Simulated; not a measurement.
# Calculated records

```xyz
2
Lattice="0.000 3.214 3.214 3.214 0.000 3.214 3.214 3.214 0.000" Properties=species:S:1:pos:R:3 pbc="T T T" subject="SbAs (model cell, started as zinc blende): phonons and vibrational spectra" method="DFT PBEsol, scalar-relativistic, plane waves, PAW" program="unnamed code" settings_of_one_run="cutoff 420 eV, 12×12×12 k-mesh, 4×4×4 q-mesh, Methfessel-Paxton occupations, smearing width 0.2 eV" cost="5 runs, 7 min in all on 4 threads of Arm Neoverse V2, shared host (the runs of this entry)" notes="The structure was built from a prototype and need not be the compound’s stable phase. The program’s warnings: eigensolver not converged, phonon interpolation lacks quadrupole term and vibrations at or below zero. Where the functional closes the gap at Γ, the partly filled states at that one point of a Γ-centred mesh soften the zone-centre modes by up to a few per cent. With no gap, or one that is small against the smearing, the frequencies hang on the k mesh and the smearing, most of all near Kohn anomalies. Spin-orbit coupling is left out, which can matter for the heavy elements here. A phonon run warned that its eigensolver left some bands unconverged in a pass. The starting cell was built on a prototype and not taken from a measurement, so the phase need not exist. These are harmonic frequencies at zero temperature: anharmonic shifts, linewidths and thermal expansion are left out." space_group_after_relaxation_within_0p01_a="F-43m" volume_per_atom="33.2 Å³" electronic_character="no gap on this mesh" highest_optical_mode_at_the_zone_centre_no_lo_to_term="175 cm⁻¹" lowest_optical_zone_centre_mode="175 cm⁻¹" lowest_mode_on_the_q_mesh_acoustic_modes_at_gamma_apart="-49.3 cm⁻¹" highest_frequency_on_the_path_or_at_a_solved_wavevector="175 cm⁻¹" imaginary_modes_on_the_4x4x4_q_mesh="yes"
Sb    0.000    0.000    0.000
As    1.607    1.607    1.607
```

[Logs are printed without paths, hosts, clocks, repeated set-up lines and the standing remarks that a program may print on its own settings, such as how far it seeks lower states.]

[Hosts, paths, dates, database ids (printed as entryN), source tags and the programs' standing remarks are cut or masked in the printed files.]
